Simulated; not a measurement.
# Calculated records

```cif
data_p
_symmetry_space_group_name_H-M 'P 1'
_symmetry_Int_Tables_number 1
_cell_length_a 3.2476
_cell_length_b 3.2476
_cell_length_c 44.9996
_cell_angle_alpha 90.000
_cell_angle_beta 90.000
_cell_angle_gamma 120.000
_cell_volume 411.03
loop_
_atom_site_label
_atom_site_type_symbol
_atom_site_fract_x
_atom_site_fract_y
_atom_site_fract_z
_atom_site_occupancy
P1 P 0.66667 0.33333 0.20000 1
P2 P 0.33333 0.66667 0.22771 1
P3 P 0.33333 0.66667 0.31461 1
P4 P 0.66667 0.33333 0.34232 1
P5 P 0.66667 0.33333 0.42898 1
P6 P 0.33333 0.66667 0.45668 1
P7 P 0.33333 0.66667 0.54332 1
P8 P 0.66667 0.33333 0.57102 1
P9 P 0.66667 0.33333 0.65768 1
P10 P 0.33333 0.66667 0.68539 1
P11 P 0.33333 0.66667 0.77229 1
P12 P 0.66667 0.33333 0.80000 1
_calc_subject '6-layer blue phosphorene (AA') in a perpendicular field'
_calc_method 'plane-wave DFT, PBE-D3(BJ), built-in PAW (and 1 further level or step)'
_calc_program 'unnamed code'
_calc_settings_of_one_run 'cutoff 420 eV, 18×18×1 k-mesh, smearing width 0.02585 eV, 6 layers, stack 6-layer blue phosphorene (AA'), PAW set soft 2'
_calc_cost '6 runs, 8.1 min in all on 4 threads of Arm Neoverse V1, shared host (the runs of this entry)'
_calc_notes 'The program’s warnings: xc potential rough in thin density. Semilocal functionals give gaps that are too small, and excitons are not included.'
_calc_gap_without_field '1.03 eV'
_calc_ionisation_energy_upper_face '5.54 eV'
_calc_electron_affinity_upper_face '4.51 eV'
_calc_equivalent_conductor_thickness_atoms_held '22.8 Å'
```

[Logs are printed without paths, hosts, clocks, repeated set-up lines and the standing remarks that a program may print on its own settings, such as how far it seeks lower states.]

[Hosts, paths, dates, database ids (printed as entryN), source tags and the programs' standing remarks are cut or masked in the printed files.]

[Maps of the electrostatic potential energy from the program leave out the sawtooth potential of an applied field or a dipole correction, so their vacuum need not be flat; planar profiles and work functions include it.]
